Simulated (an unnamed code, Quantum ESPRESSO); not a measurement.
# The work function of Al(100), 5 layers, one monolayer of Ni on bridge sites, level by level, part 3 of 6

How much energy does it take to lift an electron out of Al(100), 5 layers, one monolayer of Ni on bridge sites, and how far do the settings matter?

Quantum ESPRESSO 7.5; plane-wave DFT, PBE, GBRV ultrasoft pseudopotentials; geometry and cross-check by the unnamed code with PAW datasets.

So far. Step 4 (Potential by pp.x): The vacuum is flat to 0.2 meV/Å, so its level is well defined. Inside the slab the curve depends on the local part of the pseudopotentials; only the vacuum level has a meaning of its own. Step 5 (Macroscopic average): Where the running mean is not flat inside, average.x's window, rounded to the grid, doesn't match the spacings there.

## Step 6: Density by pp.x

The density shows how far the electrons spill into the vacuum.

File rho.in:

```
&inputpp
  prefix = 'scf'
  outdir = './out'
  filplot = 'rho.dat'
  plot_num = 0
/
```

Run with:

```bash
$ OMP_NUM_THREADS=1 mpirun -n 4 pp.x -in rho.in > rho.out
```

The log of the run:

```text
[banner, memory and clock lines left out]
Program POST-PROC v.7.5 starts

          URL

     ./out/scf.save/

     IMPORTANT: XC functional enforced from input :
     Exchange-correlation= PBE
                           (   1   4   3   4   0   0   0)
     Any further DFT definition will be discarded
     Please, verify this is what you really want

     Check: negative core charge=   -0.000003

     negative rho (up, down):  4.193E-04 0.000E+00

     Adding external electric field

     Computed dipole along edir(3) :
        Dipole                0.0020 Ry au,          0.0050 Debye
        Dipole field          0.0000 Ry au,

        Potential amp.       -0.0016 Ry
        Total length         49.1631 bohr

     Calling punch_plot, plot_num =   0
     Writing data to file  rho.dat
     Message from routine chdens:
     namelist plot not found or invalid, exiting
```

Numbers from this step:

* electrons by integration: 33.00 e

Mean over planes. Valence density, planar mean against z:

z (Å), valence density, planar mean (e/Å³) and a bar:
```
        4       0.00 
        5       0.00 
        6       0.01 
        7       0.05 #
        8       0.15 ##
        9       0.19 ###
       10       0.17 ###
       11       0.19 ###
       12       0.17 ###
       13       0.19 ###
       14       0.17 ##
       15       0.19 ###
       16       0.16 ##
       17       0.19 ###
       18       2.00 ##############################
       19       0.19 ###
       20       0.01 
       21       0.00 
       22       0.00
```

Valence density in the ca plane at fractional y = 0.000, with atoms of Al and Ni within 0.2 Å of it. It is the smooth field of the valence electrons, not physical close to the nuclei.

Ten steps, logarithmic in the rise over the least value, from '0' (0 e/Å³) to '9' (38 e/Å³), each cell a mean:
```
00000010010100000100101111000000000000000000
10000011001100000110011123210000000000000000
10000011111100000111111367520000000000000000
11110011110011100011111499731000000000000000
11110011111111100011111489620000000000000000
10000011001100000110111245310000000000000000
10000010000100000100001111100000000000000000
00000000120000000101201111000000000000000000
```
Columns run along c (16.0 Å, from fractional 0.34 to 0.93 of the cell), rows up along a (2.9 Å). Atoms in or near the plane, at fractional coordinates: Al at (0.46, 0.00), Al at (0.61, 0.00), Ni at (0.67, 0.50).

The density integrates to 33.000 electrons, as the 33 of the input ask.

## Step 7: Projected density of states

Projections on atomic orbitals tell which layers and orbitals hold the states near the zero of energy.

File pdos.in:

```
&projwfc
  prefix = 'scf'
  outdir = './out'
  filpdos = 'pdos'
  Emin = -6.695
  Emax = 5.305
  DeltaE = 0.1
  ngauss = 0
  degauss = 0.01
/
```

Run with:

```bash
$ OMP_NUM_THREADS=1 mpirun -n 4 projwfc.x -in pdos.in > pdos.out
```

The log of the run:

```text
[banner, memory and clock lines left out]
Program PROJWFC v.7.5 starts

          URL

     ./out/scf.save/

     IMPORTANT: XC functional enforced from input :
     Exchange-correlation= PBE
                           (   1   4   3   4   0   0   0)
     Any further DFT definition will be discarded
     Please, verify this is what you really want

     Check: negative core charge=   -0.000003

     negative rho (up, down):  4.193E-04 0.000E+00

     Adding external electric field

     Computed dipole along edir(3) :
        Dipole                0.0020 Ry au,          0.0050 Debye
        Dipole field          0.0000 Ry au,

        Potential amp.       -0.0016 Ry
        Total length         49.1631 bohr

     Gaussian broadening (read from input): ngauss,degauss=   0    0.010000

     Calling projwave ....
     one sub-group per band group will be used

     linear algebra parallelized on   4 procs

  Problem Sizes
  natomwfc =           33
  nx       =           17
  nbnd     =           21
  nkstot   =           34
  npwx     =         1720
  nkb      =           63

     Atomic states used for projection
     (read from pseudopotential files):

     state #   1: atom   1 (Al ), wfc  1 (l=0 m= 1)
     state #   2: atom   1 (Al ), wfc  2 (l=1 m= 1)
     state #   3: atom   1 (Al ), wfc  2 (l=1 m= 2)
     state #   4: atom   1 (Al ), wfc  2 (l=1 m= 3)
     state #   5: atom   2 (Al ), wfc  1 (l=0 m= 1)
     state #   6: atom   2 (Al ), wfc  2 (l=1 m= 1)
     state #   7: atom   2 (Al ), wfc  2 (l=1 m= 2)
     state #   8: atom   2 (Al ), wfc  2 (l=1 m= 3)
     state #   9: atom   3 (Al ), wfc  1 (l=0 m= 1)
     state #  10: atom   3 (Al ), wfc  2 (l=1 m= 1)
     state #  11: atom   3 (Al ), wfc  2 (l=1 m= 2)
     state #  12: atom   3 (Al ), wfc  2 (l=1 m= 3)
     state #  13: atom   4 (Al ), wfc  1 (l=0 m= 1)
     state #  14: atom   4 (Al ), wfc  2 (l=1 m= 1)
     state #  15: atom   4 (Al ), wfc  2 (l=1 m= 2)
     state #  16: atom   4 (Al ), wfc  2 (l=1 m= 3)
     state #  17: atom   5 (Al ), wfc  1 (l=0 m= 1)
     state #  18: atom   5 (Al ), wfc  2 (l=1 m= 1)
     state #  19: atom   5 (Al ), wfc  2 (l=1 m= 2)
     state #  20: atom   5 (Al ), wfc  2 (l=1 m= 3)
     state #  21: atom   6 (Ni ), wfc  1 (l=0 m= 1)
     state #  22: atom   6 (Ni ), wfc  2 (l=1 m= 1)
     state #  23: atom   6 (Ni ), wfc  2 (l=1 m= 2)
     state #  24: atom   6 (Ni ), wfc  2 (l=1 m= 3)
     state #  25: atom   6 (Ni ), wfc  3 (l=2 m= 1)
     state #  26: atom   6 (Ni ), wfc  3 (l=2 m= 2)
     state #  27: atom   6 (Ni ), wfc  3 (l=2 m= 3)
     state #  28: atom   6 (Ni ), wfc  3 (l=2 m= 4)
     state #  29: atom   6 (Ni ), wfc  3 (l=2 m= 5)
     state #  30: atom   6 (Ni ), wfc  4 (l=0 m= 1)
     state #  31: atom   6 (Ni ), wfc  5 (l=1 m= 1)
     state #  32: atom   6 (Ni ), wfc  5 (l=1 m= 2)
     state #  33: atom   6 (Ni ), wfc  5 (l=1 m= 3)

[... projections of each state ...]
Lowdin Charges:

     Atom #   1: total charge =   2.9577, s =  1.1017,
     Atom #   1: total charge =   2.9577, p =  1.8560, pz=  0.5820, px=  0.6368, py=  0.6373,
     Atom #   1: total charge =   2.9577, d =  0.0000, dz2=  0.0000, dxz=  0.0000, dyz=  0.0000, dx2-y2=  0.0000, dxy=  0.0000,
     Atom #   2: total charge =   2.9425, s =  0.9077,
     Atom #   2: total charge =   2.9425, p =  2.0348, pz=  0.6829, px=  0.6763, py=  0.6757,
     Atom #   2: total charge =   2.9425, d =  0.0000, dz2=  0.0000, dxz=  0.0000, dyz=  0.0000, dx2-y2=  0.0000, dxy=  0.0000,
     Atom #   3: total charge =   2.9811, s =  0.9490,
     Atom #   3: total charge =   2.9811, p =  2.0321, pz=  0.6624, px=  0.6830, py=  0.6867,
     Atom #   3: total charge =   2.9811, d =  0.0000, dz2=  0.0000, dxz=  0.0000, dyz=  0.0000, dx2-y2=  0.0000, dxy=  0.0000,
     Atom #   4: total charge =   2.9440, s =  0.9157,
     Atom #   4: total charge =   2.9440, p =  2.0283, pz=  0.6878, px=  0.6674, py=  0.6731,
     Atom #   4: total charge =   2.9440, d =  0.0000, dz2=  0.0000, dxz=  0.0000, dyz=  0.0000, dx2-y2=  0.0000, dxy=  0.0000,
     Atom #   5: total charge =   2.7980, s =  0.8530,
     Atom #   5: total charge =   2.7980, p =  1.9450, pz=  0.7001, px=  0.6393, py=  0.6056,
     Atom #   5: total charge =   2.7980, d =  0.0000, dz2=  0.0000, dxz=  0.0000, dyz=  0.0000, dx2-y2=  0.0000, dxy=  0.0000,
     Atom #   6: total charge =  18.0501, s =  2.5282,
     Atom #   6: total charge =  18.0501, p =  6.7105, pz=  2.1958, px=  2.2951, py=  2.2196,
     Atom #   6: total charge =  18.0501, d =  8.8114, dz2=  1.6738, dxz=  1.7668, dyz=  1.8564, dx2-y2=  1.6283, dxy=  1.8862,
     Spilling Parameter:   0.0099
```

Numbers from this step:

| Item | Value |
| --- | --- |
| spilling of the projection | 0.0099 |

Projected DOS an atom over height of the atomic layer and energy from the Fermi level. Columns are the atomic layers from the bottom up.

Ten even steps from '0' (0.02 states/eV) to '9' (6.31 states/eV), each cell a mean:
```
000000
000001
000001
000003
000007
000009
000008
000003
000001
000000
000000
000000
000000
000000
000000
000000
000000
000000
000000
000000
000000
000000
```
Columns: height of the atomic layer (Å) from 8.3 to 18.2 (not evenly spaced); rows upwards: energy from the Fermi level (eV) from -8.00 to 1.40.

The atomic orbitals miss 1.0 % of the occupied states; for empty states the projections can miss much more.

## Step 8: Ground state: open boundaries by the effective screening medium

The effective screening medium with bc1 puts vacuum on both sides and removes the images along the normal. The slab must sit about z = 0, symmetry is kept, and the .esm1 file holds the planar potential.

File esm.in:

```
&control
  prefix = 'esm'
  outdir = './out'
  pseudo_dir = './pseudo'
  calculation = 'scf'
  tprnfor = .true.
/
&system
  ibrav = 0
  nat = 6
  ntyp = 2
  ecutwfc = 40
  ecutrho = 200
  occupations = 'smearing'
  smearing = 'mv'
  degauss = 0.02
  assume_isolated = 'esm'
  esm_bc = 'bc1'
/
&electrons
  conv_thr = 1e-07
  mixing_beta = 0.4
  electron_maxstep = 120
  mixing_mode = 'local-TF'
/
ATOMIC_SPECIES
  Al  26.9815  al_pbe_v1.uspp.F.UPF
  Ni  58.6934  ni_pbe_v1.4.uspp.F.UPF
CELL_PARAMETERS angstrom
  2.86378246380000 0.00000000000000 0.00000000000000
  0.00000000000000 2.86378246380000 0.00000000000000
  0.00000000000000 0.00000000000000 27.10000000000000
ATOMIC_POSITIONS crystal
  Al  0.000000000000 0.000000000000 -0.183555709832
  Al  0.500000000000 0.500000000000 -0.108832462532
  Al  0.000000000000 0.000000000000 -0.034109215332
  Al  0.500000000000 0.500000000000 0.041066295775
  Al  0.000000000000 0.000000000000 0.116013898281
  Ni  0.500000000000 0.000000000000 0.183555709832
K_POINTS automatic
  8 8 1 0 0 0
```

Run with:

```bash
$ OMP_NUM_THREADS=1 mpirun -n 4 pw.x -nk 4 -in esm.in > esm.out
```

The log of the run:

```text
[banner, memory and clock lines left out]
Program PWSCF v.7.5 starts
[citation notice left out]

[...]
Message from routine setup:
[...]
bravais-lattice index     =            0
     lattice parameter (alat)  =       5.4118  a.u.
     unit-cell volume          =    1499.8435 (a.u.)^3
     number of atoms/cell      =            6
     number of atomic types    =            2
     number of electrons       =        33.00
     number of Kohn-Sham states=           21
     kinetic-energy cutoff     =      40.0000  Ry
     charge density cutoff     =     200.0000  Ry
     scf convergence threshold =      1.0E-07
     mixing beta               =       0.4000
     number of iterations used =            8  local-TF  mixing
     Exchange-correlation=  SLA  PW   PBX  PBC
                           (   1   4   3   4   0   0   0)

     Effective Screening Medium Method
     Boundary Conditions: Vacuum-Slab-Vacuum
     total charge in unit cell        =   0.0000
     grid points for fit at edges     =        4

[...]
PseudoPot. # 1 for Al read from file:
     ./pseudo/al_pbe_v1.uspp.F.UPF
     Pseudo is Ultrasoft + core correction, Zval =  3.0
     Generated by new atomic code, or converted to UPF format
     Using radial grid of  893 points,  3 beta functions with:
                l(1) =   0
                l(2) =   1
                l(3) =   2
     Q(r) pseudized with  8 coefficients,  rinner =    0.900   0.900   0.900
                                                       0.900   0.900

     PseudoPot. # 2 for Ni read from file:
     ./pseudo/ni_pbe_v1.4.uspp.F.UPF
     Pseudo is Ultrasoft + core correction, Zval = 18.0
     Generated by new atomic code, or converted to UPF format
     Using radial grid of  865 points,  6 beta functions with:
                l(1) =   0
                l(2) =   0
                l(3) =   1
                l(4) =   1
                l(5) =   2
                l(6) =   2
     Q(r) pseudized with 10 coefficients,  rinner =    0.980   0.980   0.980
                                                       0.980   0.980

     atomic species   valence    mass     pseudopotential
     Al                3.00    26.98150     Al( 1.00)
     Ni               18.00    58.69340     Ni( 1.00)

      4 Sym. Ops. (no inversion) found

[...]
number of k points=    25  Marzari-Vanderbilt smearing, width (Ry)=  0.0200
[...]
Dense  grid:    71623 G-vectors     FFT dimensions: (  25,  25, 240)

     Smooth grid:    51267 G-vectors     FFT dimensions: (  24,  24, 216)

     Check: negative core charge=   -0.000003

     Initial potential from superposition of free atoms

     starting charge      30.9877, renormalised to      33.0000

     negative rho (up, down):  1.008E-03 0.000E+00
     Starting wfcs are   33 randomized atomic wfcs

     Self-consistent Calculation

     iteration #  1     ecut=    40.00 Ry     beta= 0.40
     Davidson diagonalization with overlap
     c_bands:  5 eigenvalues not converged
     c_bands:  2 eigenvalues not converged
     ethr =  1.00E-02,  avg # of iterations = 32.3

     negative rho (up, down):  5.636E-01 0.000E+00

     total energy              =    -319.24021442 Ry
     estimated scf accuracy    <     683.82657523 Ry

     iteration #  2     ecut=    40.00 Ry     beta= 0.40
[...]
c_bands:  4 eigenvalues not converged
     c_bands:  4 eigenvalues not converged
     c_bands:  3 eigenvalues not converged
     c_bands:  4 eigenvalues not converged
     c_bands:  5 eigenvalues not converged
     c_bands:  2 eigenvalues not converged
     c_bands:  2 eigenvalues not converged
[...]
negative rho (up, down):  4.514E-01 0.000E+00

[...]
total energy              =    -285.78561126 Ry
     estimated scf accuracy    <     735.27086369 Ry

     iteration #  3     ecut=    40.00 Ry     beta= 0.40
[...]
c_bands:  1 eigenvalues not converged
     c_bands:  2 eigenvalues not converged
     c_bands:  3 eigenvalues not converged
     c_bands:  5 eigenvalues not converged
[...]
negative rho (up, down):  7.546E-01 0.000E+00

[...]
total energy              =    -426.59391012 Ry
     estimated scf accuracy    <     438.27796207 Ry

     iteration #  4     ecut=    40.00 Ry     beta= 0.40
[...]
negative rho (up, down):  1.539E+00 0.000E+00

[...]
total energy              =    -400.28891846 Ry
     estimated scf accuracy    <     401.38897232 Ry

     iteration #  5     ecut=    40.00 Ry     beta= 0.40
[...]
c_bands:  2 eigenvalues not converged
[...]
negative rho (up, down):  1.161E+00 0.000E+00

[...]
total energy              =    -394.60050725 Ry
     estimated scf accuracy    <     256.33232595 Ry

     iteration #  6     ecut=    40.00 Ry     beta= 0.40
[...]
negative rho (up, down):  1.250E+00 0.000E+00

[...]
total energy              =    -378.22718982 Ry
     estimated scf accuracy    <     192.66252962 Ry

[...]
iteration #103     ecut=    40.00 Ry     beta= 0.40
[...]
negative rho (up, down):  3.631E-04 0.000E+00

[...]
total energy              =    -376.69290633 Ry
     estimated scf accuracy    <       0.00000718 Ry

     iteration #104     ecut=    40.00 Ry     beta= 0.40
[...]
negative rho (up, down):  4.020E-04 0.000E+00

[...]
total energy              =    -376.69287938 Ry
     estimated scf accuracy    <       0.00000047 Ry

     iteration #105     ecut=    40.00 Ry     beta= 0.40
[...]
negative rho (up, down):  4.121E-04 0.000E+00

[...]
total energy              =    -376.69289200 Ry
     estimated scf accuracy    <       0.00000064 Ry

     iteration #106     ecut=    40.00 Ry     beta= 0.40
[...]
negative rho (up, down):  4.135E-04 0.000E+00

[...]
End of self-consistent calculation

          k = 0.0000 0.0000 0.0000 (  6479 PWs)   bands (ev):

  -106.6165 -67.1770 -66.9965 -66.9339 -15.0840 -14.2502 -12.8410 -11.0845
    -9.1419  -7.2840  -5.9656  -5.8916  -5.1644  -4.9074  -4.6624  -4.4637
    -2.8681  -0.8952  -0.2196  -0.0358   1.2049

          k = 0.0000 0.1250 0.0000 (  6455 PWs)   bands (ev):

  -106.6163 -67.1768 -66.9962 -66.9371 -14.8026 -13.9706 -12.5646 -10.8115
    -8.8709  -7.0318  -5.8428  -5.8182  -5.1669  -5.1517  -4.5274  -4.3030
    -2.6212  -1.8603  -1.1449  -0.5801   0.0676

[...]
the Fermi energy is    -4.3207 ev

!    total energy              =    -376.69289682 Ry
     estimated scf accuracy    <       0.00000003 Ry
     smearing contrib. (-TS)   =       0.00400051 Ry
     internal energy E=F+TS    =    -376.69689732 Ry

     The total energy is F=E-TS. E is the sum of the following terms:
     one-electron contribution =    3069.48932859 Ry
     hartree contribution      =   -1536.39916176 Ry
     xc contribution           =     -56.82660201 Ry
     ewald contribution        =   -1852.96046214 Ry

     convergence has been achieved in 106 iterations

     negative rho (up, down):  4.135E-04 0.000E+00

     Forces acting on atoms (cartesian axes, Ry/au):

     atom    1 type  1   force =     0.00000000    0.00000000   -0.00577367
     atom    2 type  1   force =     0.00000000    0.00000000    0.00996295
     atom    3 type  1   force =     0.00000000    0.00000000   -0.00337894
     atom    4 type  1   force =     0.00000000    0.00000000   -0.00136592
     atom    5 type  1   force =     0.00000000    0.00000000    0.00290028
     atom    6 type  2   force =     0.00000000    0.00000000   -0.00258294

     Total force =     0.012687     Total SCF correction =     0.000717

[...]
```

Numbers from this step:

| Quantity | Value |
| --- | --- |
| free energy | -5125.1680 eV |
| Fermi energy | -4.321 eV |
| vacuum line at the lower end of the cell, over the Fermi level | 4.332 eV |
| vacuum line at the upper end of the cell, over the Fermi level | 4.309 eV |

The potential energy, planar mean oscillates, so the rows of the table below give means over windows of 2.03 Å about each position, cut where the curve ends. Its maxima inside the range that stand out by 2 % of the span (Å: eV): -4.0: -2.02, -1.9: -1.87, 0.1: -1.86, 2.1: -1.93, 4.2: -0.974. Its minima: -5.0: -11.8, -2.9: -12.0, -0.9: -11.8, 1.1: -12.0, 3.2: -11.8, 5.0: -14.9.

Electrostatic potential energy of an electron; zero at the Fermi level. Potential energy, planar mean against z; means over each step:

```
 z (Å)  potential energy, planar mean (eV)
-12.54                                4.33
-10.51                                4.33
 -8.48                                4.32
 -6.45                                1.71
 -4.42                               -6.68
 -2.39                               -6.70
 -0.36                               -6.62
  1.67                               -6.74
  3.70                               -6.63
  5.73                               -3.20
  7.76                                4.24
  9.79                                4.31
 11.82                                4.31
```

The vacuum levels are read from the outermost 0.7 Å of the cell on either side.

The run needed 106 iterations to bring the estimated error under 1e-07 Ry; the largest force on any atom, held or free, is 0.26 eV/Å.

The upper level is 4.309 eV against 4.309 eV from the periodic run.

(Part 3 of 6 ends here.)

[Logs are printed without paths, hosts, clocks, repeated set-up lines and the standing remarks that a program may print on its own settings, such as how far it seeks lower states.]

[Hosts, paths, dates, database ids (printed as entryN), source tags and the programs' standing remarks are cut or masked in the printed files.]

[Maps of the electrostatic potential energy from the unnamed code leave out the sawtooth potential of an applied field or a dipole correction, so their vacuum need not be flat; planar profiles and work functions include it.]
